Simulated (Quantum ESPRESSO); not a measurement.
## Carriers in InP (2H polytype, cell built by hand)

Aim: where do the bands of InP (2H polytype, cell built by hand) have their extrema, how heavy are electrons and holes, and what Seebeck coefficient follows?

Program: Quantum ESPRESSO 7.5. Level of theory: DFT PBEsol, scalar-relativistic, plane waves, GBRV ultrasoft pseudopotentials. Results are calculated unless marked as measured.

## 1. Starting point

It takes space group P6_3mc (No. 186, hexagonal). Conventional cell: a = 4.150 Å, b = 4.150 Å, c = 6.777 Å, α = 90.00°, β = 90.00°, γ = 120.00°. Nearest to In lie 4 P at 2.54 Å. Nearest to P lie 4 In at 2.54 Å. Farther neighbours are not listed.

## 2. A first look on a coarse mesh

A cheap first run: it tells metal from semiconductor and sets the mesh and the occupations of what follows.

Input file probe.in:

```
&CONTROL
  calculation = 'scf'
  prefix      = 'x'
  outdir      = './tmp'
  pseudo_dir  = './pseudo'
  tprnfor     = .true.
  tstress     = .true.
  verbosity   = 'high'
/
&SYSTEM
  ibrav       = 0
  nat         = 4
  ntyp        = 2
  ecutwfc     = 40.0
  ecutrho     = 240.0
  occupations = 'smearing'
  smearing    = 'gaussian'
  degauss     = 0.01
/
&ELECTRONS
  conv_thr         = 1.0d-07
  mixing_beta      = 0.7
  electron_maxstep = 100
/
ATOMIC_SPECIES
 In    114.8180  In.upf
 P      30.9738  P.upf
CELL_PARAMETERS angstrom
     4.150000000    0.000000000    0.000000000
    -2.075000000    3.594005000    0.000000000
     0.000000000    0.000000000    6.776922000
ATOMIC_POSITIONS crystal
 In     0.333333000   0.666667000   0.000000000
 In     0.666667000   0.333333000   0.500000000
 P      0.333333000   0.666667000   0.375000000
 P      0.666667000   0.333333000   0.875000000
K_POINTS automatic
 6 6 4 0 0 0
```

Started as:

```console
$ OMP_NUM_THREADS=1 mpirun -n 4 pw.x -nk 4 -in probe.in > probe.out
```

What it wrote:

```text
Program PWSCF v.7.5

     This program is part of the open-source Quantum ESPRESSO suite
     for quantum simulation of materials; please cite
         "P. Giannozzi et al., J. Phys.:Condens. Matter 21 395502 (2009);
         "P. Giannozzi et al., J. Phys.:Condens. Matter 29 465901 (2017);
         "P. Giannozzi et al., J. Chem. Phys. 152 154105 (2020);
     in publications or presentations arising from this work. More details at

     Message from routine setup:
     using ibrav=0 with symmetry is DISCOURAGED, use correct ibrav instead

     G-vector sticks info
     --------------------
     sticks:   dense  smooth     PW     G-vecs:    dense   smooth      PW
     Sum        1027     673    199                42837    23247    3791

     Using Slab Decomposition

     bravais-lattice index     =            0
     lattice parameter (alat)  =       7.8424  a.u.
     unit-cell volume          =     682.1123 (a.u.)^3
     number of atoms/cell      =            4
     number of atomic types    =            2
     number of electrons       =        36.00
     number of Kohn-Sham states=           22
     kinetic-energy cutoff     =      40.0000  Ry
     charge density cutoff     =     240.0000  Ry
     scf convergence threshold =      1.0E-07
     mixing beta               =       0.7000
     number of iterations used =            8  plain     mixing
     Exchange-correlation= SLA  PW   PSX  PSC
                           (   1   4  10   8   0   0   0)

     celldm(1)=   7.842363  celldm(2)=   0.000000  celldm(3)=   0.000000
     celldm(4)=   0.000000  celldm(5)=   0.000000  celldm(6)=   0.000000

     crystal axes: (cart. coord. in units of alat)
               a(1) = (   1.000000   0.000000   0.000000 )
               a(2) = (  -0.500000   0.866025   0.000000 )
               a(3) = (   0.000000   0.000000   1.632993 )

     reciprocal axes: (cart. coord. in units 2 pi/alat)
               b(1) = (  1.000000  0.577350 -0.000000 )
               b(2) = (  0.000000  1.154701  0.000000 )
               b(3) = (  0.000000 -0.000000  0.612372 )

     PseudoPot. # 1 for In read from file:
     ./pseudo/In.upf
     Pseudo is Ultrasoft + core correction, Zval = 13.0
     Using radial grid of  889 points,  6 beta functions with:
                l(1) =   0
                l(2) =   0
                l(3) =   1
                l(4) =   1
                l(5) =   2
                l(6) =   2
     Q(r) pseudized with  6 coefficients,  rinner =    1.400   1.400   1.400
                                                       1.400   1.400

     PseudoPot. # 2 for P  read from file:
     ./pseudo/P.upf
     Pseudo is Ultrasoft + core correction, Zval =  5.0
     Using radial grid of  903 points,  6 beta functions with:
                l(1) =   0
                l(2) =   0
                l(3) =   1
                l(4) =   1
                l(5) =   2
                l(6) =   2
     Q(r) pseudized with  8 coefficients,  rinner =    1.300   1.300   1.300
                                                       1.300   1.300

     atomic species   valence    mass     pseudopotential
     In               13.00   114.81800     In( 1.00)
     P                 5.00    30.97380     P ( 1.00)

     12 Sym. Ops. (no inversion) found ( 6 have fractional translation)

                                    s                        frac. trans.

      isym =  1     identity

 cryst.   s( 1) = (     1          0          0      )
                  (     0          1          0      )
                  (     0          0          1      )

 cart.    s( 1) = (  1.0000000  0.0000000  0.0000000 )
                  (  0.0000000  1.0000000  0.0000000 )
                  (  0.0000000  0.0000000  1.0000000 )

      isym =  2     180 deg rotation - cart. axis [0,0,1]

 cryst.   s( 2) = (    -1          0          0      )    f =(  0.0000000 )
                  (     0         -1          0      )       (  0.0000000 )
                  (     0          0          1      )       ( -0.5000000 )

 cart.    s( 2) = ( -1.0000000  0.0000000  0.0000000 )    f =(  0.0000000 )
                  (  0.0000000 -1.0000000  0.0000000 )       (  0.0000000 )
                  (  0.0000000  0.0000000  1.0000000 )       ( -0.8164966 )

      isym =  3      60 deg rotation - cryst. axis [0,0,1]

 cryst.   s( 3) = (     1          1          0      )    f =(  0.0000010 )
                  (    -1          0          0      )       (  0.0000000 )
                  (     0          0          1      )       ( -0.5000000 )

 cart.    s( 3) = (  0.5000000 -0.8660255  0.0000000 )    f =(  0.0000010 )
                  (  0.8660253  0.5000000  0.0000000 )       (  0.0000000 )
                  (  0.0000000  0.0000000  1.0000000 )       ( -0.8164966 )

      isym =  4      60 deg rotation - cryst. axis [0,0,-1]

 cryst.   s( 4) = (     0         -1          0      )    f =(  0.0000000 )
                  (     1          1          0      )       ( -0.0000010 )
                  (     0          0          1      )       ( -0.5000000 )

 cart.    s( 4) = (  0.5000000  0.8660255  0.0000000 )    f =(  0.0000005 )
                  ( -0.8660253  0.5000000  0.0000000 )       ( -0.0000009 )
                  (  0.0000000  0.0000000  1.0000000 )       ( -0.8164966 )

      isym =  5     120 deg rotation - cryst. axis [0,0,1]

 cryst.   s( 5) = (     0          1          0      )
                  (    -1         -1          0      )
                  (     0          0          1      )

 cart.    s( 5) = ( -0.5000000 -0.8660255  0.0000000 )
                  (  0.8660253 -0.5000000  0.0000000 )
                  (  0.0000000  0.0000000  1.0000000 )

      isym =  6     120 deg rotation - cryst. axis [0,0,-1]

 cryst.   s( 6) = (    -1         -1          0      )
                  (     1          0          0      )
                  (     0          0          1      )

 cart.    s( 6) = ( -0.5000000  0.8660255  0.0000000 )
                  ( -0.8660253 -0.5000000  0.0000000 )
                  (  0.0000000  0.0000000  1.0000000 )

      isym =  7     inv. 180 deg rotation - cart. axis [0,1,0]

 cryst.   s( 7) = (     1          0          0      )    f =(  0.0000010 )
                  (    -1         -1          0      )       (  0.0000000 )
                  (     0          0          1      )       ( -0.5000000 )

 cart.    s( 7) = (  1.0000000  0.0000000  0.0000000 )    f =(  0.0000010 )
                  (  0.0000000 -1.0000000  0.0000000 )       (  0.0000000 )
                  (  0.0000000  0.0000000  1.0000000 )       ( -0.8164966 )

[...]
occupation numbers
[...]
k = 0.0000-0.5774 0.0000 (  2906 PWs)   bands (ev):

[...]
occupation numbers
[...]
k = 0.0000-0.5774 0.1531 (  2918 PWs)   bands (ev):

[...]
occupation numbers
[...]
k = 0.0000-0.5774-0.3062 (  2920 PWs)   bands (ev):

[...]
occupation numbers
[...]
k = 0.1667 0.2887 0.0000 (  2918 PWs)   bands (ev):

[...]
occupation numbers
[...]
k = 0.1667 0.2887 0.1531 (  2916 PWs)   bands (ev):

[...]
occupation numbers
[...]
k = 0.1667 0.2887-0.3062 (  2916 PWs)   bands (ev):

[...]
occupation numbers
[...]
k = 0.1667 0.4811 0.0000 (  2925 PWs)   bands (ev):

[...]
occupation numbers
[...]
k = 0.1667 0.4811 0.1531 (  2919 PWs)   bands (ev):

[...]
occupation numbers
[...]
k = 0.1667 0.4811-0.3062 (  2920 PWs)   bands (ev):

[...]
occupation numbers
[...]
k = 0.3333 0.5774 0.0000 (  2910 PWs)   bands (ev):

[...]
occupation numbers
[...]
1.0000   1.0000   0.0000   0.0000   0.0000   0.0000

          k = 0.3333 0.5774 0.1531 (  2922 PWs)   bands (ev):

    -7.4616  -7.4616  -7.2774  -7.2465  -7.2465  -7.2399  -7.1780  -7.1712
    -7.1711  -7.1551  -2.4405  -2.4404   1.3189   1.3189   3.0835   4.1969
     4.8139   4.8139   9.9879  10.2505  10.2505  12.4283

     occupation numbers
     1.0000   1.0000   1.0000   1.0000   1.0000   1.0000   1.0000   1.0000
     1.0000   1.0000   1.0000   1.0000   1.0000   1.0000   1.0000   1.0000
     1.0000   1.0000   0.0000   0.0000   0.0000   0.0000

          k = 0.3333 0.5774-0.3062 (  2952 PWs)   bands (ev):

    -7.4601  -7.4601  -7.2550  -7.2550  -7.2513  -7.2513  -7.1710  -7.1710
    -7.1674  -7.1673  -2.4203  -2.4202   1.1209   1.1209   3.5721   3.5721
     5.4145   5.4145   9.3571   9.3572  11.4561  11.4561

     occupation numbers
     1.0000   1.0000   1.0000   1.0000   1.0000   1.0000   1.0000   1.0000
     1.0000   1.0000   1.0000   1.0000   1.0000   1.0000   1.0000   1.0000
     1.0000   1.0000   0.0000   0.0000   0.0000   0.0000

     the Fermi energy is     7.2128 ev

!    total energy              =    -297.38480602 Ry
     estimated scf accuracy    <       0.00000003 Ry
     smearing contrib. (-TS)   =      -0.00000039 Ry
     internal energy E=F+TS    =    -297.38480563 Ry

     The total energy is F=E-TS. E is the sum of the following terms:
     one-electron contribution =    -112.15032124 Ry
     hartree contribution      =      80.34432688 Ry
     xc contribution           =     -86.56963761 Ry
     ewald contribution        =    -179.00917366 Ry

     convergence has been achieved in   8 iterations

     Forces acting on atoms (cartesian axes, Ry/au):

     atom    1 type  1   force =    -0.00000000   -0.00000000   -0.00087011
     atom    2 type  1   force =     0.00000000    0.00000000   -0.00087011
     atom    3 type  2   force =     0.00000000    0.00000000    0.00087011
     atom    4 type  2   force =    -0.00000000   -0.00000000    0.00087011
     The non-local contrib.  to forces
     atom    1 type  1   force =    -0.00000000   -0.00000000   -0.00431248
     atom    2 type  1   force =     0.00000000    0.00000000   -0.00431248
     atom    3 type  2   force =     0.00000000    0.00000000    0.00394062
     atom    4 type  2   force =     0.00000000   -0.00000000    0.00394062
     The ionic contribution  to forces
     atom    1 type  1   force =     0.00001895   -0.00001221    0.08377826
     atom    2 type  1   force =    -0.00001895    0.00001221    0.08377826
     atom    3 type  2   force =     0.00001705   -0.00001092   -0.08377826
     atom    4 type  2   force =    -0.00001705    0.00001092   -0.08377826
     The local contribution  to forces
     atom    1 type  1   force =     0.00013698   -0.00007820   -0.08055557
     atom    2 type  1   force =    -0.00041093    0.00023637   -0.08056606
     atom    3 type  2   force =     0.00000224   -0.00000047    0.08093588
     atom    4 type  2   force =    -0.00000672    0.00000306    0.08095857
     The core correction contribution to forces
[...]
The Hubbard contrib.    to forces
     atom    1 type  1   force =     0.00000000    0.00000000    0.00000000
     atom    2 type  1   force =     0.00000000    0.00000000    0.00000000
     atom    3 type  2   force =     0.00000000    0.00000000    0.00000000
     atom    4 type  2   force =     0.00000000    0.00000000    0.00000000
     The SCF correction term to forces
     atom    1 type  1   force =     0.00000000   -0.00000000   -0.00001161
     atom    2 type  1   force =    -0.00000000    0.00000000   -0.00001161
     atom    3 type  2   force =     0.00000000   -0.00000000   -0.00000615
     atom    4 type  2   force =    -0.00000000    0.00000000   -0.00000615

     Total force =     0.001740     Total SCF correction =     0.000019

     Computing stress (Cartesian axis) and pressure

          total   stress  (Ry/bohr**3)                   (kbar)     P=       -3.38
  -0.00003484   0.00000000   0.00000000           -5.13        0.00        0.00
   0.00000000  -0.00003484   0.00000000            0.00       -5.13        0.00
  -0.00000000  -0.00000000   0.00000078           -0.00       -0.00        0.11

     kinetic stress (kbar)  11975.17      0.00      0.00
                                0.00  11975.17     -0.00
                                0.00     -0.00  11977.70

     local   stress (kbar)   -576.87     -0.02     -0.00
                               -0.02   -576.90      0.00
                               -0.00      0.00  -1312.61

     nonloc. stress (kbar)   -483.99     -0.00      0.00
                                0.00   -483.99     -0.00
                                0.00      0.00   -487.25

     hartree stress (kbar)   5674.37     -0.00      0.00
                               -0.00   5674.37     -0.00
                                0.00     -0.00   5978.41

     exc-cor stress (kbar)   6386.25      0.00     -0.00
                                0.00   6386.25      0.00
                               -0.00      0.00   6386.51

     corecor stress (kbar)  -9965.86     -0.00     -0.00
                               -0.00  -9965.86      0.00
                               -0.00      0.00  -9965.68

     ewald   stress (kbar) -13014.20      0.03     -0.00
                                0.03 -13014.16     -0.00
                               -0.00     -0.00 -12576.96

     hubbard stress (kbar)      0.00      0.00      0.00
                                0.00      0.00      0.00
                                0.00      0.00      0.00

     DFT-D   stress (kbar)      0.00      0.00      0.00
[...]
XDM     stress (kbar)      0.00      0.00      0.00
[...]
dft-nl  stress (kbar)      0.00      0.00      0.00
                                0.00      0.00      0.00
                                0.00      0.00      0.00

     TS-vdW  stress (kbar)      0.00      0.00      0.00
                                0.00      0.00      0.00
                                0.00      0.00      0.00

     MDB     stress (kbar)      0.00      0.00      0.00
                                0.00      0.00      0.00
                                0.00      0.00      0.00

     3D-RISM stress (kbar)      0.00      0.00      0.00
                                0.00      0.00      0.00
                                0.00      0.00      0.00

     Writing all to output data dir ./tmp/x.save/ :
     XML data file, charge density, pseudopotentials, collected wavefunctions

   JOB DONE.
```

The job ended after 7 s (4 MPI ranks of Intel Xeon Platinum 8559C (Emerald Rapids), shared host; peak memory 0.11 GiB; 27 s of CPU time).

Numbers from this step:

```yaml
free_energy: -4046.1264 eV
energy_per_atom: -1011.5316 eV
volume_per_atom: 25.27 Å³
pressure: -0.3383 GPa
gap_on_the_ground_state_mesh: 0.6470 eV
```

The cell starts near rest (-0.3 GPa), and the mesh shows a gap of 0.65 eV.

(Continued in part 2 of 6.)

[Launcher and loader lines and one remark on files are left out of these logs.]

[Logs are printed without paths, hosts, clocks, repeated set-up lines and the standing remarks that a program may print on its own settings, such as how far it seeks lower states.]

[Hosts, paths, dates, database ids (printed as entryN), source tags and the programs' standing remarks are cut or masked in the printed files.]
